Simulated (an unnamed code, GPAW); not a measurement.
# nonane-1,9-dithiol between two Pd chains: relaxation, then transmission at several levels, part 2 of 4

How well does nonane-1,9-dithiol between two Pd chains conduct once its atoms have relaxed, and how much do cheaper levels lose?

GPAW 26.7.0 and the unnamed code; unnamed-code plane waves; relaxation of the junction with the lead ends held; PAW set soft_1 (the session's first sound run).

So far. Step 2 (Relaxation): The relaxation lowered the energy of the cell by 3.19 eV.

## Step 3: Plane-wave reference (PBE)

Plane waves give the reference curve, free of the bias of atom-centred orbitals.

This step: unnamed-code plane waves; Landauer transmission by layers, zero bias; PAW set soft_1 (unnamed code).

input.yaml reads:

```yaml
crystal:
  lattice:
    - [16.5202955951, 0.0, 0.0]
    - [0.0, 10.7631987154, 0.0]
    - [0.0, 0.0, 50.0383984392]
  atoms:
    - { symbol: Pd, position: [0.5, 0.5, 0.0249808155] }
    - { symbol: Pd, position: [0.5, 0.5, 0.0749424465] }
    - { symbol: Pd, position: [0.5, 0.5, 0.1249040776] }
    - { symbol: Pd, position: [0.5, 0.5, 0.1748657086] }
    - { symbol: Pd, position: [0.5, 0.5, 0.2248273396] }
    - { symbol: Pd, position: [0.5, 0.5, 0.2747889706] }
    - { symbol: Pd, position: [0.5215787296, 0.6197953482, 0.3194224487] }
    - { symbol: Pd, position: [0.4337902006, 0.4237858377, 0.3190579634] }
    - { symbol: S, position: [0.4528569815, 0.5464275655, 0.3553813831] }
    - { symbol: H, position: [0.582768957, 0.4916713223, 0.3755434145] }
    - { symbol: H, position: [0.5095429522, 0.3726500734, 0.3801822549] }
    - { symbol: C, position: [0.5196650791, 0.4733308807, 0.3810894242] }
    - { symbol: C, position: [0.500477435, 0.525034739, 0.4090693714] }
    - { symbol: H, position: [0.5078003023, 0.62675325, 0.4088100008] }
    - { symbol: H, position: [0.4365978934, 0.5068325242, 0.4139381371] }
    - { symbol: H, position: [0.6195393793, 0.4794726613, 0.4233382373] }
    - { symbol: H, position: [0.5462167527, 0.3681902784, 0.4319402565] }
    - { symbol: C, position: [0.5568787762, 0.4691292694, 0.4305523736] }
    - { symbol: C, position: [0.5523479283, 0.5269038878, 0.4588688123] }
    - { symbol: H, position: [0.5468161255, 0.6287162258, 0.4570598015] }
    - { symbol: H, position: [0.4256837409, 0.4990877288, 0.4685479298] }
    - { symbol: H, position: [0.6112417337, 0.5104706225, 0.4685534558] }
    - { symbol: H, position: [0.489018955, 0.3760428454, 0.4785105334] }
    - { symbol: C, position: [0.4851485506, 0.4782883499, 0.4774465148] }
    - { symbol: C, position: [0.4867283431, 0.5320845742, 0.506162769] }
    - { symbol: H, position: [0.4934057193, 0.6339320378, 0.5049328852] }
    - { symbol: H, position: [0.427245167, 0.515647533, 0.5154544131] }
    - { symbol: H, position: [0.6119894668, 0.4878737847, 0.5140616675] }
    - { symbol: H, position: [0.5436651285, 0.3797478363, 0.5275403982] }
    - { symbol: C, position: [0.5535185653, 0.4800904456, 0.5244924586] }
    - { symbol: C, position: [0.5636367371, 0.5454226433, 0.5519536605] }
    - { symbol: H, position: [0.5514621853, 0.645467653, 0.5495741708] }
    - { symbol: H, position: [0.4467934351, 0.5000396071, 0.5708265505] }
    - { symbol: H, position: [0.6273881296, 0.5383856744, 0.5581155726] }
    - { symbol: H, position: [0.5273169414, 0.3975102713, 0.579452311] }
    - { symbol: C, position: [0.5118716122, 0.4947417146, 0.5751436645] }
    - { symbol: S, position: [0.5334978734, 0.5901165931, 0.6051711158] }
    - { symbol: Pd, position: [0.4643694586, 0.5353720102, 0.6405989097] }
    - { symbol: Pd, position: [0.5533097923, 0.4665097893, 0.6788169811] }
    - { symbol: Pd, position: [0.5, 0.5, 0.7252110294] }
    - { symbol: Pd, position: [0.5, 0.5, 0.7751726604] }
    - { symbol: Pd, position: [0.5, 0.5, 0.8251342914] }
    - { symbol: Pd, position: [0.5, 0.5, 0.8750959224] }
    - { symbol: Pd, position: [0.5, 0.5, 0.9250575535] }
    - { symbol: Pd, position: [0.5, 0.5, 0.9750191845] }
kpoints:
  mp_grid: { grid: [1, 1, 2] }
hamiltonian:
  xc: pbe
  pseudopotentials: { kind: paw, paw: { folder: soft_1 } }
scf:
  occupations: { method: fermi_dirac, width: 0.1 }
output:
  transmission:
    leads: [[0, 1]]
    e_range: [-2, 2]
    de: 0.025
    kmesh: [1, 1]
    reduced_basis: true
  write_potential: true
  write_density: true
  volumetric_format: npy
  elf: true
```

Command:

```console
dft run input.yaml --threads 4 --pin off --max-ram 8192MiB --backend cpu --events-out ev --progress --plain --runs-dir out
```

Numbers of over 12 decimals in the logs are rounded to 6 here.

The program printed:

```text
Engine: dft, aarch64-unknown-linux-gnu
Pseudopotentials: kind: paw
Pseudopotential: Pd, paw, valence charge 18, recommended cutoff 420 eV (normal), soft_1/Pd.paw
Pseudopotential: S, paw, valence charge 6, recommended cutoff 420 eV (normal), soft_1/S.paw
Pseudopotential: H, paw, valence charge 1, recommended cutoff 420 eV (normal), soft_1/H.paw
Pseudopotential: C, paw, valence charge 4, recommended cutoff 420 eV (normal), soft_1/C.paw
Functional definition: PBE
  parameter kappa = 0.804
  parameter beta = 0.066725
  exchange = pbe_x(kappa = kappa, mu = beta*pi^2/3)
  correlation = pbe_c(beta = beta)
Error: memory limit exceeded: the `scf loop` phase needs 8.68 GiB against the run's memory maximum of 8.00 GiB; largest carriers: eigensolver slots 2.34 GiB, projector tables 1.64 GiB, wavefunctions 1.15 GiB, iteration grids 0.79 GiB, ion tables 0.76 GiB; wavefunction blocks cannot be spilled: output.elf is not yet supported with spilled wavefunction blocks
with nothing else changed it takes a maximum of at least 8.68 GiB, with nothing to spare, and 9.55 GiB leaves up to a tenth: --max-ram 9.55GiB where that set the maximum, else more of the term that did, and with no share typed, where 9.55 GiB is over 0.88 of the host's memory or its container's limit, a share of 0.88 or more that holds the maximum too (--max-ram-frac F), where one does; The budget is ten elevenths of [...]
```

Run time: 3.2 s. Hardware: 4 threads of Arm Neoverse V2, shared host; peak memory 0.59 GiB.

The input was rejected at the start.

The program's message: “Error: memory limit exceeded: the `scf loop` phase needs 8.68 GiB against the run's memory maximum of 8.00 GiB; largest carriers: eigensolver slots 2.34 GiB, projector tables 1.64 GiB, wavefunctions 1 …”

## Step 4: Double-zeta polarised basis

The script solves lead and junction separately, takes H and S in the orbital basis, and joins semi-infinite leads through their self-energies; the dzp basis is the working standard.

This step: GPAW LCAO, PAW setups; Landauer transmission from Green's functions with principal layers (ASE), zero bias (GPAW 26.7.0).

run.py reads:

```python
import json
import numpy as np
from ase import Atoms
from ase.transport.calculators import TransportCalculator
from gpaw import GPAW, FermiDirac
from gpaw.lcao.tools import get_lcao_hamiltonian
from scipy.linalg import eigh

# The junction with lead layers at both ends, along the third cell vector
device = Atoms(
    ['Pd', 'Pd', 'Pd', 'Pd', 'Pd', 'Pd', 'Pd', 'Pd', 'S', 'H', 'H', 'C', 'C', 'H', 'H', 'H', 'H', 'C', 'C', 'H', 'H', 'H', 'H', 'C', 'C', 'H', 'H', 'H', 'H', 'C', 'C', 'H', 'H', 'H', 'H', 'C', 'S', 'Pd', 'Pd', 'Pd', 'Pd', 'Pd', 'Pd', 'Pd', 'Pd'],
    positions=[
        [8.26015, 5.38160, 1.25000],
        [8.26015, 5.38160, 3.75000],
        [8.26015, 5.38160, 6.25000],
        [8.26015, 5.38160, 8.75000],
        [8.26015, 5.38160, 11.25000],
        [8.26015, 5.38160, 13.75000],
        [8.61663, 6.67098, 15.98339],
        [7.16634, 4.56129, 15.96515],
        [7.48133, 5.88131, 17.78272],
        [9.62752, 5.29196, 18.79159],
        [8.41780, 4.01091, 19.02371],
        [8.58502, 5.09455, 19.06910],
        [8.26804, 5.65105, 20.46918],
        [8.38901, 6.74587, 20.45620],
        [7.21273, 5.45514, 20.71280],
        [10.23497, 5.16066, 21.18317],
        [9.02366, 3.96291, 21.61360],
        [9.19980, 5.04933, 21.54415],
        [9.12495, 5.67117, 22.96106],
        [9.03356, 6.76700, 22.87054],
        [7.03242, 5.37178, 23.44539],
        [10.09789, 5.49430, 23.44566],
        [8.07874, 4.04742, 23.94390],
        [8.01480, 5.14791, 23.89066],
        [8.04090, 5.72693, 25.32757],
        [8.15121, 6.82314, 25.26603],
        [7.05822, 5.55002, 25.79251],
        [10.11025, 5.25108, 25.72282],
        [8.98151, 4.08730, 26.39728],
        [9.14429, 5.16731, 26.24476],
        [9.31145, 5.87049, 27.61888],
        [9.11032, 6.94730, 27.49981],
        [7.38116, 5.38203, 28.56325],
        [10.36464, 5.79475, 27.92721],
        [8.71143, 4.27848, 28.99487],
        [8.45627, 5.32500, 28.77927],
        [8.81354, 6.35154, 30.28179],
        [7.67152, 5.76232, 32.05454],
        [9.14084, 5.02114, 33.96691],
        [8.26015, 5.38160, 36.28840],
        [8.26015, 5.38160, 38.78840],
        [8.26015, 5.38160, 41.28840],
        [8.26015, 5.38160, 43.78840],
        [8.26015, 5.38160, 46.28840],
        [8.26015, 5.38160, 48.78840]],
    cell=[[16.5203, 0.0, 0.0], [0.0, 10.7632, 0.0], [0.0, 0.0, 50.0384]],
    pbc=True)

# One principal layer of the lead: the first 5 atoms of the device
lead = Atoms(
    ['Pd', 'Pd', 'Pd', 'Pd', 'Pd'],
    positions=[
        [8.26015, 5.38160, 1.25000],
        [8.26015, 5.38160, 3.75000],
        [8.26015, 5.38160, 6.25000],
        [8.26015, 5.38160, 8.75000],
        [8.26015, 5.38160, 11.25000]],
    cell=[[16.5203, 0.0, 0.0], [0.0, 10.7632, 0.0], [0.0, 0.0, 12.5]],
    pbc=True)

settings = dict(mode='lcao', basis='dzp', xc='PBE', h=0.2,
                occupations=FermiDirac(0.1), maxiter=250,
                mixer=dict(beta=0.1, nmaxold=8, weight=100.0),
                convergence=dict(density=0.0001))
energies = np.arange(-2, 2 + 1e-9, 0.025)
eta = 0.0001
n1, n2 = 1, 1
# k and -k transmit alike, so half of the mesh across the current serves
mesh = [(i, j) for i in range(n1) for j in range(n2) if (i, j) <= (-i % n1, -j % n2)]
weights = np.array([1 if (i, j) == (-i % n1, -j % n2) else 2 for i, j in mesh]) / (n1 * n2)


def ground_state(atoms, size, txt):
    atoms.calc = GPAW(kpts={'size': size, 'gamma': True}, symmetry={'tolerance': 1e-3}, txt=txt, **settings)
    atoms.get_potential_energy()
    return atoms.calc.get_fermi_level()


def blocks(atoms, fermi, points, nz, cells):
    """H - E_F S and S between cell 0 and the cells above it, at each point across the current."""
    kz = np.arange(nz) / nz
    calc = atoms.calc.fixed_density(kpts=[(*k, z) for k in points for z in kz], symmetry='off', txt=None)
    H, S = get_lcao_hamiltonian(calc)
    H = (H - fermi * S).reshape(len(H), len(points), nz, *S.shape[1:])
    S = S.reshape(H.shape[1:])
    phases = [np.exp(-2j * np.pi * kz * R) / nz for R in cells]
    return [(np.einsum('skzij,z->ksij', H, p), np.einsum('kzij,z->kij', S, p)) for p in phases]


def pair(a, b):
    return np.block([[a, b], [b.T.conj(), a]])


def count_channels(h, s, cells, nk=240):
    """Half the number of times that the lead's bands cross each energy, unfolded to its shortest repeat."""
    b = len(h) // cells
    bands = []
    for k in (np.arange(nk + 1) + 0.5) / nk:
        hk, sk = h[:b, :b].copy(), s[:b, :b].copy()
        for R in range(1, cells):
            phase, block = np.exp(2j * np.pi * k * R), slice(R * b, (R + 1) * b)
            hk += h[:b, block] * phase + (h[:b, block] * phase).T.conj()
            sk += s[:b, block] * phase + (s[:b, block] * phase).T.conj()
        w, u = eigh(sk)
        x = u[:, w > 1e-5] / w[w > 1e-5]**0.5  # drop near-dependent combinations
        bands.append(np.r_[eigh(x.T.conj() @ hk @ x, eigvals_only=True), [1e9] * (w <= 1e-5).sum()])
    below = np.array(bands)[:, :, None] < energies
    return (below[1:] != below[:-1]).sum((0, 1)) / 2


fermi_lead = ground_state(lead, (1, 1, 9), 'lead.txt')
fermi_device = ground_state(device, (1, 1, 2), 'device.txt')
T, channels, eigen, tail, misfit, shifts = [], [], [], 0.0, 0.0, []
for first in range(0, len(mesh), 54):
    points = [(i / n1, j / n2) for i, j in mesh[first:first + 54]]
    (H0k, S0k), (H1k, S1k), (H2k, _) = blocks(lead, fermi_lead, points, 5, range(3))
    [(Hk, Sk)] = blocks(device, fermi_device, points, 2, [0])
    tail = max(tail, abs(H2k).max())
    for H0, S0, H1, S1, H, S in zip(H0k, S0k, H1k, S1k, Hk, Sk):
        n = len(S0)
        # Shift the lead onto the potential of the device's first layer
        shift = ((H[:, 0, 0] - H0[:, 0, 0]) / S0[0, 0]).real.mean()
        shifts.append(shift)
        misfit = max(misfit, abs(H[:, :n, :n] - H0 - shift * S0).max())
        Tk, Ck, Ek = [], [], []
        for s in range(len(H)):
            t = s % len(H0)  # a lead without moments serves both spins
            h1, s1 = pair(H0[t] + shift * S0, H1[t] + shift * S1), pair(S0, S1)
            leads = dict(h1=h1, s1=s1, energies=energies, eta=eta, eta1=eta, eta2=eta)
            calc = TransportCalculator(h=H[s], s=S, eigenchannels=3, **leads)
            Tk.append(calc.get_transmission())
            Ek.append(np.sort(calc.eigenchannels_ne, axis=0)[::-1])
            Ck.append(count_channels(h1, s1, 10))
        T.append(Tk)
        channels.append(Ck)
        eigen.append(Ek)
T, channels = np.array(T), np.array(channels)
mean, open_channels = np.einsum('kse,k->se', T, weights), np.einsum('kse,k->se', channels, weights)

print(f'basis functions: device {len(S)}, principal layer {n}')
print(f'Fermi level: lead {fermi_lead:.4f} eV, device {fermi_device:.4f} eV; lead shifted by {np.mean(shifts):.4f} eV')
print(f'largest coupling past the next layer {tail:.2e} eV, largest misfit of the first layer {misfit:.3f} eV')
print('  E-E_F (eV)   ' + 'T (one spin)  channels')
for e, t, c in zip(energies, mean.T, open_channels.T):
    print(f'{e:10.3f}  ', *[f'{x:11.4e}' for x in t], *[f'{x:9.4f}' for x in c])

kT = 8.617333e-5 * 300
fine = np.linspace(energies[0], energies[-1], 4001)
both = np.exp(np.interp(fine, energies, np.log(np.maximum(mean.sum(0) * 2 / len(mean), 1e-30))))
fermi = lambda mu: 1 / (1 + np.exp(np.clip((fine - mu) / kT, -200, 200)))
slope = fermi(0) * (1 - fermi(0)) / kT
G = np.trapezoid(both * slope, fine) / 2
seebeck = -np.trapezoid(both * slope * fine, fine) / (2 * G * 300) * 1e6
print(f'conductance at 300 K: {G:.5g} G0 a cell; thermopower {seebeck:.4g} uV/K')
bias = [0.1, 0.2, 0.5, 1.0, 1.5, 2.0]
current = [38.74 * np.trapezoid(both * (fermi(V / 2) - fermi(-V / 2)), fine) for V in bias]
for V, I in zip(bias, current):
    print(f'current from the zero-bias T(E) at {V} V: {I:.5g} uA')
zero = abs(energies).argmin()
json.dump(dict(energies=energies.tolist(), T=mean.tolist(), channels=open_channels.tolist(), G=G, seebeck=seebeck,
               bias=bias, current=current, tail=tail, misfit=misfit, shift=np.mean(shifts), n_device=len(S), n_lead=n,
               fermi=[fermi_lead, fermi_device], energy=device.get_potential_energy(),
               moments=device.get_magnetic_moments().tolist(), mesh=mesh, weights=weights.tolist(),
               T_k=T[:, :, zero].tolist(), eigen=np.array(eigen[0]).tolist()), open('result.json', 'w'))
```

Command:

```console
OMP_NUM_THREADS=1 OPENBLAS_NUM_THREADS=1 python run.py
```

The program printed:

```text
basis functions: device 665, principal layer 135
Fermi level: lead -4.5901 eV, device -4.2707 eV; lead shifted by -0.0048 eV
largest coupling past the next layer 1.07e-04 eV, largest misfit of the first layer 0.195 eV
  E-E_F (eV)   T (one spin)  [channel counts left out]
    -2.000    6.0353e-07
    -1.975    6.5246e-07
    -1.950    7.3056e-07
    -1.925    8.2323e-07
    -1.900    9.2088e-07
    -1.875    1.0140e-06
    -1.850    1.0986e-06
    -1.825    1.1736e-06
    -1.800    1.2447e-06
    -1.775    1.3291e-06
    -1.750    1.4613e-06
    -1.725    1.7007e-06
    -1.700    2.1459e-06
    -1.675    2.9645e-06
    -1.650    4.4577e-06
    -1.625    7.1918e-06
[...]
1.825    4.4309e-06
     1.850    4.3615e-06
     1.875    4.2940e-06
     1.900    4.2285e-06
     1.925    4.1649e-06
     1.950    4.1031e-06
     1.975    4.0432e-06
     2.000    3.9849e-06
conductance at 300 K: 1.8015e-05 G0 a cell; thermopower 26.22 uV/K
current from the zero-bias T(E) at 0.1 V: 0.00014191 uA
current from the zero-bias T(E) at 0.2 V: 0.00029557 uA
current from the zero-bias T(E) at 0.5 V: 0.00071163 uA
current from the zero-bias T(E) at 1.0 V: 0.0011473 uA
current from the zero-bias T(E) at 1.5 V: 0.0015188 uA
current from the zero-bias T(E) at 2.0 V: 0.0027494 uA
```

Numbers from this step:

```
conductance                                    : 1.80e-5 G₀
largest coupling past the next principal layer : 1.07e-4 eV
largest misfit of the first principal layer    : 0.1946 eV
shift that aligns the lead                     : -0.004803 eV
basis functions of the junction                : 665
basis functions of a principal layer           : 135
transmission at the Fermi level (one spin)     : 1.72e-5
```

One spin. The transmission, zone mean by energy, zero at the Fermi level:

```tsv
energy (eV)	transmission, zone mean
-2.000	6.0e-7
-1.800	1.2e-6
-1.600	1.2e-5
-1.500	4.4e-5
-1.400	2.9e-5
-1.250	3.9e-5
-1.200	3.3e-5
-1.000	4.0e-5
-0.850	1.0e-4
-0.800	4.1e-5
-0.600	3.9e-6
-0.400	8.4e-6
-0.200	1.6e-5
-0.125	3.7e-5
0.000	1.7e-5
0.200	1.4e-5
0.400	1.5e-5
0.600	1.3e-5
0.800	1.1e-5
1.000	8.7e-6
1.200	7.1e-6
1.400	6.0e-6
1.600	5.2e-6
1.800	4.5e-6
2.000	4.0e-6
```

Not self-consistent under bias; the bias window is split evenly. Table of current through one cell, from the zero-bias transmission by bias:

```tsv
bias (V)	current through one cell, from the zero-bias transmission (nA)
0.100	0.142
0.200	0.296
0.500	0.712
1.000	1.15
1.500	1.52
2.000	2.75
```

The transmission of the three most open eigenchannels by energy, zero at the Fermi level:

```tsv
energy (eV)	channel 1	channel 2	channel 3
-2.000	4.7e-7	1.3e-7	1.5e-9
-1.900	8.3e-7	8.5e-8	1.1e-9
-1.800	1.1e-6	1.0e-7	4.8e-10
-1.700	1.9e-6	2.1e-7	8.7e-11
-1.600	1.2e-5	1.8e-7	1.4e-11
-1.500	4.4e-5	3.4e-8	1.6e-12
-1.400	2.9e-5	1.1e-8	0
-1.300	3.5e-5	1.9e-7	0
-1.200	3.3e-5	6.7e-7	0
-1.100	2.4e-5	9.7e-7	1.4e-11
-1.000	3.9e-5	8.6e-7	8.4e-10
-0.900	6.3e-5	1.0e-6	9.0e-10
-0.800	4.0e-5	7.4e-7	7.9e-10
-0.700	6.0e-6	5.1e-7	1.1e-9
-0.600	2.8e-6	1.1e-6	5.6e-9
-0.500	3.2e-6	2.5e-7	6.3e-9
-0.400	5.2e-6	3.3e-6	2.4e-9
-0.300	7.8e-6	1.8e-6	3.4e-10
-0.200	1.2e-5	3.9e-6	7.8e-10
-0.100	2.6e-5	4.8e-6	5.6e-10
0.000	1.6e-5	1.2e-6	3.4e-10
0.100	1.3e-5	4.0e-7	1.0e-10
0.200	1.4e-5	0	0
0.300	1.5e-5	0	0
0.400	1.5e-5	0	0
0.500	1.4e-5	0	0
0.600	1.3e-5	0	0
0.700	1.2e-5	0	0
0.800	1.1e-5	0	0
0.900	9.6e-6	0	0
1.000	8.7e-6	0	0
1.100	7.8e-6	0	0
1.200	7.1e-6	0	0
1.300	6.5e-6	0	0
1.400	6.0e-6	0	0
1.500	5.6e-6	0	0
1.600	5.2e-6	0	0
1.700	4.8e-6	0	0
1.800	4.5e-6	0	0
1.900	4.2e-6	0	0
2.000	4.0e-6	0	0
```

Couplings past the next layer reach 1.1e-4 eV, small enough to drop; the matrix elements of the cell's first layer differ from the bulk lead's by up to 0.19 eV. That layer keeps its own values in the calculation, and only beyond it is the lead taken as perfect. The Fermi levels of lead and junction count from different zeros of potential, one for each periodic cell; with both set to zero, the small remaining shift is what aligns them. By hand: G = 1.80e-5 × 77.48 μS = 0.00140 μS, a resistance of 7.2e5 kΩ; at 0.1 V a linear junction would pass 1.4e-4 μA, and the integral over the bias window gives 1.4e-4 μA.

(Part 2 of 4 ends here.)

[Logs are printed without paths, hosts, clocks, repeated set-up lines and the standing remarks that a program may print on its own settings, such as how far it seeks lower states.]

[Hosts, paths, dates, database ids (printed as entryN), source tags and the programs' standing remarks are cut or masked in the printed files.]
